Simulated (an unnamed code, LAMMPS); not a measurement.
# Molecular dynamics of 59Ga2O3-41Li2O (mol %) with crystalline order left by the classical run (134 atoms), part 2 of 3

Wanted: a short trajectory of 59Ga2O3-41Li2O (mol %) with crystalline order left by the classical run (134 atoms) with its pair distributions.

unnamed code; Kohn-Sham DFT, RPBE, PAW (set soft_2), plane waves.

The cell: 38 Ga, 26 Li and 70 O. The quench rate of 10 K/ps is many orders above laboratory rates. The starting topology of bonds comes from the classical model. The Brillouin zone is sampled at Γ only, in a cell whose shortest periodic width is 11 Å.

So far. Step 3 (Single point at the start): Neighbours are counted within 2.50 Å (O-Ga), 2.58 Å (O-Li).

### 4. Dynamics started at 900 K

Without a thermostat the total energy must stay constant, which tests forces and time step. The time step is 1.0 fs.

Contents of input.yaml:

```yaml
crystal:
  lattice:
    - [10.79119, 0.0, 0.0]
    - [0.0, 10.79119, 0.0]
    - [0.0, 0.0, 10.79119]
  atoms:
    [... the 134 atom lines of step 3 ...]
kpoints:
  mp_grid: { grid: [1, 1, 1] }
hamiltonian:
  xc: rpbe
scf:
  occupations: { method: fermi_dirac, width: 0.078 }
output:
  forces: true
md:
  timestep: 1.0
  n_steps: 130
  ensemble: nve
  temperature: 900
  initial_velocities: maxwell_boltzmann
  seed: 9663
```

Command:

```sh
> dft run input.yaml --threads 4 --pin off --max-ram 8192MiB --backend cpu --events-out ev --progress --plain --runs-dir out
```

Numbers of over 12 decimals in the logs are rounded to 6 here.

Output:

```text
Warning: md: disabling space-group detection — thermal motion breaks the input geometry's symmetry, so no spatial operation reduces the k-mesh or symmetrises the density; time reversal is kept, so that k and −k are solved as one point where they differ and the mesh holds both, and exact exchange and, on two spinor components, a DFT+U term hold to it where the run has them: [...]
[...]
Crystal: 134 atoms, lattice volume = 1256.632 Å³
Basis set: ecut = 420 eV, 24573 PW (Γ), exchange–correlation on 150×150×150 points (8 copies of the dense FFT grid, shifted against one another)
Bands: 630, of which v1, the nominal top of the filled ones, is band 496 counted from 1 (495 counted from 0)
Symmetry: 1 space group operations
k-points: 1
[...]
SCF iter   1: F=—  HF=-189208.707604 eV  |F-HF|=—  |Δ(HF+E_count)|=         —  Δρ=5.41e-3  dr2=3.46e-1  ethr=1.77e-3  ⟨swp⟩=5.0  Hψ=2446  notcnv=0  defer=102
[...]
SCF iter  10: F=-189208.619054 eV  HF=-189208.619054 eV  |F-HF|=3.04e-8  |Δ(HF+E_count)|=   1.04e-7  Δρ=1.34e-6  dr2=2.58e-8  ethr=1.01e-11  ⟨swp⟩=2.0  Hψ=2034  notcnv=0
SCF 1 converged in 10 iterations: F = -189208.619054 eV  dr2 = 2.58e-8
[...]
md step     0: t =     0.00 fs  T =   900.0 K  F+E_penalty+E_count = -189208.61905391 eV  E_kin = 15.472422 eV  conserved = -189193.14663204 eV  (10 SCF iters)
[... from here on, the SCF cycles and remarks between the steps are left out ...]
md step     1: t =     1.00 fs  T =   894.1 K  F+E_penalty+E_count = -189208.51684921 eV  E_kin = 15.370360 eV  conserved = -189193.14648904 eV  (9 SCF iters)
md step     2: t =     2.00 fs  T =   879.7 K  F+E_penalty+E_count = -189208.26918858 eV  E_kin = 15.123125 eV  conserved = -189193.14606339 eV  (9 SCF iters)
md step     3: t =     3.00 fs  T =   857.3 K  F+E_penalty+E_count = -189207.88303791 eV  E_kin = 14.737674 eV  conserved = -189193.14536403 eV  (9 SCF iters)
md step     4: t =     4.00 fs  T =   827.5 K  F+E_penalty+E_count = -189207.36990928 eV  E_kin = 14.225504 eV  conserved = -189193.14440505 eV  (9 SCF iters)
md step     5: t =     5.00 fs  T =   791.2 K  F+E_penalty+E_count = -189206.74560045 eV  E_kin = 13.602390 eV  conserved = -189193.14320998 eV  (4 SCF iters)
md step     6: t =     6.00 fs  T =   749.7 K  F+E_penalty+E_count = -189206.02978734 eV  E_kin = 12.887975 eV  conserved = -189193.14181200 eV  (3 SCF iters)
md step     7: t =     7.00 fs  T =   704.1 K  F+E_penalty+E_count = -189205.24544550 eV  E_kin = 12.105190 eV  conserved = -189193.14025562 eV  (3 SCF iters)
md step     8: t =     8.00 fs  T =   656.1 K  F+E_penalty+E_count = -189204.41808363 eV  E_kin = 11.279486 eV  conserved = -189193.13859731 eV  (3 SCF iters)
md step     9: t =     9.00 fs  T =   607.2 K  F+E_penalty+E_count = -189203.57478983 eV  E_kin = 10.437884 eV  conserved = -189193.13690546 eV  (3 SCF iters)
md step    10: t =    10.00 fs  T =   558.9 K  F+E_penalty+E_count = -189202.74311327 eV  E_kin = 9.607856 eV  conserved = -189193.13525737 eV  (9 SCF iters)
md step    11: t =    11.00 fs  T =   512.8 K  F+E_penalty+E_count = -189201.94983022 eV  E_kin = 8.816096 eV  conserved = -189193.13373400 eV  (4 SCF iters)
md step    12: t =    12.00 fs  T =   470.4 K  F+E_penalty+E_count = -189201.21967035 eV  E_kin = 8.087257 eV  conserved = -189193.13241379 eV  (3 SCF iters)
md step    13: t =    13.00 fs  T =   432.9 K  F+E_penalty+E_count = -189200.57410008 eV  E_kin = 7.442740 eV  conserved = -189193.13136032 eV  (3 SCF iters)
md step    14: t =    14.00 fs  T =   401.3 K  F+E_penalty+E_count = -189200.03026322 eV  E_kin = 6.899641 eV  conserved = -189193.13062249 eV  (3 SCF iters)
md step    15: t =    15.00 fs  T =   376.3 K  F+E_penalty+E_count = -189199.60017558 eV  E_kin = 6.469943 eV  conserved = -189193.13023308 eV  (3 SCF iters)
md step    16: t =    16.00 fs  T =   358.3 K  F+E_penalty+E_count = -189199.29024564 eV  E_kin = 6.160046 eV  conserved = -189193.13020004 eV  (3 SCF iters)
md step    17: t =    17.00 fs  T =   347.3 K  F+E_penalty+E_count = -189199.10116322 eV  E_kin = 5.970656 eV  conserved = -189193.13050737 eV  (3 SCF iters)
md step    18: t =    18.00 fs  T =   343.0 K  F+E_penalty+E_count = -189199.02816086 eV  E_kin = 5.897044 eV  conserved = -189193.13111642 eV  (3 SCF iters)
md step    19: t =    19.00 fs  T =   344.9 K  F+E_penalty+E_count = -189199.06161731 eV  E_kin = 5.929649 eV  conserved = -189193.13196856 eV  (3 SCF iters)
md step    20: t =    20.00 fs  T =   352.2 K  F+E_penalty+E_count = -189199.18793311 eV  E_kin = 6.054940 eV  conserved = -189193.13299333 eV  (8 SCF iters)
md step    21: t =    21.00 fs  T =   363.9 K  F+E_penalty+E_count = -189199.39058794 eV  E_kin = 6.256464 eV  conserved = -189193.13412376 eV  (4 SCF iters)
md step    22: t =    22.00 fs  T =   379.0 K  F+E_penalty+E_count = -189199.65127596 eV  E_kin = 6.515981 eV  conserved = -189193.13529462 eV  (3 SCF iters)
md step    23: t =    23.00 fs  T =   396.4 K  F+E_penalty+E_count = -189199.95102390 eV  E_kin = 6.814585 eV  conserved = -189193.13643842 eV  (3 SCF iters)
[...]
md step   123: t =   123.00 fs  T =   520.3 K  F+E_penalty+E_count = -189202.08180843 eV  E_kin = 8.945013 eV  conserved = -189193.13679527 eV  (3 SCF iters)
md step   124: t =   124.00 fs  T =   527.9 K  F+E_penalty+E_count = -189202.21193661 eV  E_kin = 9.074973 eV  conserved = -189193.13696328 eV  (3 SCF iters)
md step   125: t =   125.00 fs  T =   536.0 K  F+E_penalty+E_count = -189202.35141272 eV  E_kin = 9.214253 eV  conserved = -189193.13715996 eV  (3 SCF iters)
md step   126: t =   126.00 fs  T =   544.4 K  F+E_penalty+E_count = -189202.49702834 eV  E_kin = 9.359644 eV  conserved = -189193.13738416 eV  (3 SCF iters)
md step   127: t =   127.00 fs  T =   553.0 K  F+E_penalty+E_count = -189202.64521027 eV  E_kin = 9.507580 eV  conserved = -189193.13762994 eV  (3 SCF iters)
md step   128: t =   128.00 fs  T =   561.6 K  F+E_penalty+E_count = -189202.79211790 eV  E_kin = 9.654230 eV  conserved = -189193.13788744 eV  (3 SCF iters)
md step   129: t =   129.00 fs  T =   569.8 K  F+E_penalty+E_count = -189202.93378461 eV  E_kin = 9.795638 eV  conserved = -189193.13814652 eV  (3 SCF iters)
md step   130: t =   130.00 fs  T =   577.5 K  F+E_penalty+E_count = -189203.06628708 eV  E_kin = 9.927898 eV  conserved = -189193.13838949 eV  (8 SCF iters)
SCF converged after 8 iterations
Free energy (F): -189203.066287 eV
[...]
Internal energy: -189203.066168 eV  (E = F + TS)
E sigma→0 (E₀):  -189203.066228 eV
Entropy (-TS):   -0.000119 eV (-0.001 meV/atom)
Fermi energy:    9.366670 eV
[...]
--- Forces (eV/Å), atoms counted from 1 ---
  atom   1  Ga     0.44618420     1.40426452    -0.79470503
  atom   2  Ga    -0.99602846     0.79031608     2.12041535
  atom   3  Ga     0.44557694     0.19550086    -0.71641627
  atom   4  Ga    -1.12767240     1.13455756    -1.31547340
  atom   5  Ga    -1.56825181    -2.24954176    -1.21794792
  atom   6  Ga     1.26850745     1.04881599     0.49291617
  atom   7  Ga     0.83701245    -0.27160247     0.93876000
  atom   8  Ga     0.75002033     0.28057647    -0.82340032
  atom   9  Ga    -0.64302481    -0.22702108    -0.54992531
  atom  10  Ga    -0.35033857     0.08078788     0.70673301
  atom  11  Ga     0.60035305    -1.05517316    -1.45756180
  atom  12  Ga    -0.85355319     0.93468519    -0.00180659
  atom  13  Ga     0.28193794    -1.25248843    -0.89685036
  atom  14  Ga     0.39610939    -0.29528430     0.96715570
[...]
atom 133  O     -0.04480665     0.75686271     0.26518786
  atom 134  O      1.20875861    -1.37568832     0.71644246
  max |Σ_I F_I| component: 6.48e-5 eV/Å
--- MD trajectory: 130 steps, t = 0.0 → 130.0 fs ---
  final state: T = 577.5 K   F+E_penalty+E_count = -189203.06628708 eV   E_kin = 9.927898 eV
  conserved energy: peak-to-peak 1.643e-2 eV (1.226e-4 eV/atom) over 130.0 fs
```

Wall time 38 min (4 threads of Arm Neoverse V1, shared host); peak memory 2.4 GiB.

The program notes that it switched symmetry off.

Rows from the run:

```
time (fs)  T (K)  potential (meV/atom)  conserved (meV/atom)
      0.0    900                   0.0                  0.00
      9.0    607                  37.6                  0.07
     17.0    347                  71.0                  0.12
     26.0    452                  57.6                  0.06
     35.0    513                  49.7                  0.06
     43.0    482                  53.7                  0.07
     52.0    497                  51.8                  0.07
     61.0    535                  46.9                  0.06
     69.0    517                  49.2                  0.06
     78.0    492                  52.4                  0.07
     87.0    559                  43.8                  0.06
     95.0    609                  37.3                  0.05
    104.0    564                  43.2                  0.06
    113.0    499                  51.6                  0.08
    121.0    507                  50.4                  0.08
    130.0    577                  41.4                  0.06
```

Mean square displacement from the first frame to the last: Ga 0.058 Å², Li 0.18 Å², O 0.034 Å².

Table of mean square displacement by time lag:

```csv
time lag (fs),Ga (Å²),Li (Å²),O (Å²)
1.0,2.0e-5,1.9e-4,8.0e-5
3.0,1.8e-4,0.00168,7.1e-4
6.0,7.1e-4,0.00659,0.00277
9.0,0.00157,0.0144,0.00599
11.0,0.00232,0.0211,0.00866
14.0,0.00367,0.0327,0.0133
17.0,0.00528,0.0459,0.0183
19.0,0.00647,0.0552,0.0219
22.0,0.00842,0.0696,0.0271
25.0,0.0105,0.0840,0.0322
27.0,0.0120,0.0933,0.0353
30.0,0.0143,0.107,0.0395
33.0,0.0167,0.119,0.0431
35.0,0.0183,0.126,0.0451
38.0,0.0207,0.136,0.0474
41.0,0.0231,0.143,0.0490
43.0,0.0247,0.148,0.0498
46.0,0.0270,0.152,0.0505
49.0,0.0294,0.156,0.0508
51.0,0.0309,0.157,0.0508
54.0,0.0331,0.158,0.0509
57.0,0.0352,0.158,0.0509
59.0,0.0366,0.158,0.0509
62.0,0.0386,0.157,0.0511
65.0,0.0405,0.157,0.0513
```

Over the second half of 130 fs the temperature averages 538 K with swings of 39 K r.m.s. The conserved energy stays within 0.12 meV/atom, peak to peak. From first frame to last Li has the largest mean square displacement, 0.18 Å² at the end; the farthest move is 0.97 Å. The mean temperature of 538 K lies well off the 900 K of the input: without a thermostat, part of the starting kinetic energy flows into potential energy (about half from a start near a minimum). The count of bonds goes from 363 in the first frame to 360 in the last, by one set of cutoffs: 19 pairs passed out of them and 16 came within. The run spans 0.13 ps, too short for its means to be equilibrium values.

### 5. Distances and neighbours late in the run

The g(r) is a mean over the second half; what follows it is taken at the last frame.

Bonds before and after, by the cutoffs listed below:

```csv
pair,bonds before,bonds after,mean before (Å),mean after (Å),spread before (Å),spread after (Å)
O-Ga,223,216,2.035,2.026,0.104,0.134
O-Li,140,144,2.128,2.134,0.157,0.184
```

Density 5.22 g/cm³, 9.378 Å³ an atom.

Mean of 15 frames. Pair distribution functions g(r), in bins of 0.2 Å:

| r (Å) | total | O-O | O-Ga | O-Li | Ga-Ga | Ga-Li | Li-Li |
| --- | --- | --- | --- | --- | --- | --- | --- |
| 1.60 | 0.01 | 0.00 | 0.00 | 0.06 | 0.00 | 0.00 | 0.00 |
| 1.80 | 0.80 | 0.00 | 1.79 | 1.32 | 0.00 | 0.00 | 0.00 |
| 2.00 | 2.58 | 0.00 | 6.16 | 3.68 | 0.00 | 0.00 | 0.13 |
| 2.20 | 0.99 | 0.00 | 1.66 | 2.35 | 0.00 | 0.00 | 0.51 |
| 2.40 | 0.49 | 0.10 | 0.42 | 1.33 | 0.00 | 0.28 | 1.10 |
| 2.60 | 0.78 | 1.43 | 0.15 | 0.38 | 0.03 | 1.48 | 2.70 |
| 2.80 | 1.65 | 3.58 | 0.11 | 0.33 | 1.60 | 3.12 | 2.47 |
| 3.00 | 1.51 | 2.83 | 0.23 | 0.32 | 3.49 | 2.42 | 1.59 |
| 3.20 | 0.91 | 1.18 | 0.37 | 0.38 | 2.44 | 1.54 | 1.06 |
| 3.40 | 0.79 | 0.46 | 0.88 | 0.88 | 1.22 | 0.84 | 0.85 |
| 3.60 | 0.88 | 0.28 | 1.40 | 1.19 | 0.72 | 0.57 | 0.52 |
| 3.80 | 0.77 | 0.56 | 0.96 | 0.91 | 0.53 | 0.74 | 0.62 |
| 4.00 | 0.73 | 0.78 | 0.72 | 0.74 | 0.66 | 0.73 | 0.54 |
| 4.20 | 0.79 | 0.64 | 0.84 | 1.03 | 0.55 | 0.80 | 0.60 |
| 4.40 | 1.14 | 0.55 | 1.74 | 1.71 | 0.39 | 0.62 | 0.66 |
| 4.60 | 1.35 | 0.73 | 2.15 | 2.01 | 0.38 | 0.53 | 0.57 |
| 4.80 | 1.26 | 1.17 | 1.51 | 1.46 | 0.70 | 0.93 | 1.11 |
| 5.00 | 1.25 | 1.83 | 0.86 | 0.84 | 1.63 | 1.36 | 1.23 |
| 5.20 | 0.96 | 1.36 | 0.44 | 0.55 | 1.64 | 1.51 | 1.27 |

Bonds by pair of elements; cutoffs follow the first minimum of g(r), held within bounds set by covalent radii, and pairs that aren't listed don't count as bonded:

| pair A-B | cutoff (Å) | bonds | mean length (Å) | spread (Å) | shortest (Å) | B about A | A about B |
| --- | --- | --- | --- | --- | --- | --- | --- |
| O-Ga | 2.5 | 216 | 2.03 | 0.134 | 1.79 | 3.09 | 5.68 |
| O-Li | 2.58 | 144 | 2.13 | 0.184 | 1.69 | 2.06 | 5.54 |

How many atoms have how many bonded neighbours:

```csv
element,mean,3,4,5,6
Ga,5.68,0,1,10,27
Li,5.54,0,3,6,17
O,5.14,1,13,31,25
```

Bond angles, per cent of each kind in bins of 5°:

```csv
angle (°),O-Ga-O,Ga-O-Li,O-Li-O,Ga-O-Ga,Li-O-Li
55–60,0.0,0.0,0.0,0.0,2.3
60–65,0.0,0.0,0.0,0.0,1.5
65–70,0.2,0.3,1.8,0.0,3.9
70–75,1.4,2.9,3.3,0.0,6.9
75–80,9.4,6.2,9.0,0.4,9.2
80–85,12.9,12.5,11.1,2.0,17.7
85–90,16.6,19.5,16.2,13.5,10.8
90–95,16.2,15.3,15.3,20.7,11.5
95–100,11.0,8.8,7.5,17.1,6.9
100–105,6.3,5.5,6.6,10.8,2.3
105–110,2.4,2.9,3.3,6.8,4.6
110–115,2.0,2.9,2.4,2.0,2.3
115–120,0.4,0.8,0.9,3.6,0.0
120–125,0.0,0.8,1.2,3.6,0.8
125–130,1.2,1.0,0.6,2.4,0.0
130–135,0.8,1.0,0.9,2.0,0.0
135–140,0.2,0.8,0.3,1.2,0.0
140–145,1.0,2.3,0.6,0.8,0.0
145–150,1.0,1.6,1.8,1.2,1.5
150–155,0.8,1.8,2.4,1.2,0.0
155–160,2.4,1.3,2.1,0.8,1.5
160–165,2.7,3.4,4.2,1.6,4.6
165–170,3.5,2.9,2.7,4.8,3.9
170–175,4.7,3.1,4.2,2.8,6.9
175–180,3.1,2.6,1.5,0.8,0.8
```

Bond angles (no mean is given where the spread exceeds 20°):

| angle | count | mean (°) | spread (°) |
| --- | --- | --- | --- |
| O-Ga-O | 511 | - | - |
| Ga-O-Li | 385 | - | - |
| O-Li-O | 333 | - | - |
| Ga-O-Ga | 251 | - | - |
| Li-O-Li | 130 | - | - |

Oxygen atoms by the number of network formers (Si, P, Ge, B, Al, As, Ga) bound to them:

```csv
network formers bound to O,O atoms,per cent
0,0,0
1,3,4.3
2,11,15.7
3,36,51.4
4,17,24.3
5,3,4.3
```

Network units: each former by its oxygen neighbours and how many of them bridge to another former:

| former | O neighbours | bridging O | atoms |
| --- | --- | --- | --- |
| Ga | 4 | 4 | 1 |
| Ga | 5 | 4 | 1 |
| Ga | 5 | 5 | 9 |
| Ga | 6 | 5 | 2 |
| Ga | 6 | 6 | 25 |

Bond length by coordination (bonds to H left out):

```csv
element,coordination,atoms,mean bond length (Å)
Ga,4,1,1.92
Ga,5,10,2.00
Ga,6,27,2.04
Li,4,3,2.05
Li,5,6,2.06
Li,6,17,2.17
O,3,1,1.97
O,4,13,1.99
O,5,31,2.06
O,6,25,2.10
```

For some of the pairs, g(r) has its first main peak near 2.8 Å (O-O), 2.0 Å (O-Ga), 2.0 Å (O-Li), 3.0 Å (Ga-Ga) and 2.8 Å (Ga-Li). Counting bonds as in the table, 71 % of Ga atoms have 6, 65 % of Li atoms have 6 and 44 % of O atoms have 5 bonded neighbours. 16 % of the oxygens bridge two formers (Ga) and 4 % are non-bridging; 51 % join three; 24 % join four; 4 % join five. The commonest Ga unit has 6 oxygens, 6 of them shared with other formers (25 of 38 atoms).

(Part 2 of 3 ends here.)

[Logs are printed without paths, hosts, clocks, repeated set-up lines and the standing remarks that a program may print on its own settings, such as how far it seeks lower states.]

[Hosts, paths, dates, database ids (printed as entryN), source tags and the programs' standing remarks are cut or masked in the printed files.]
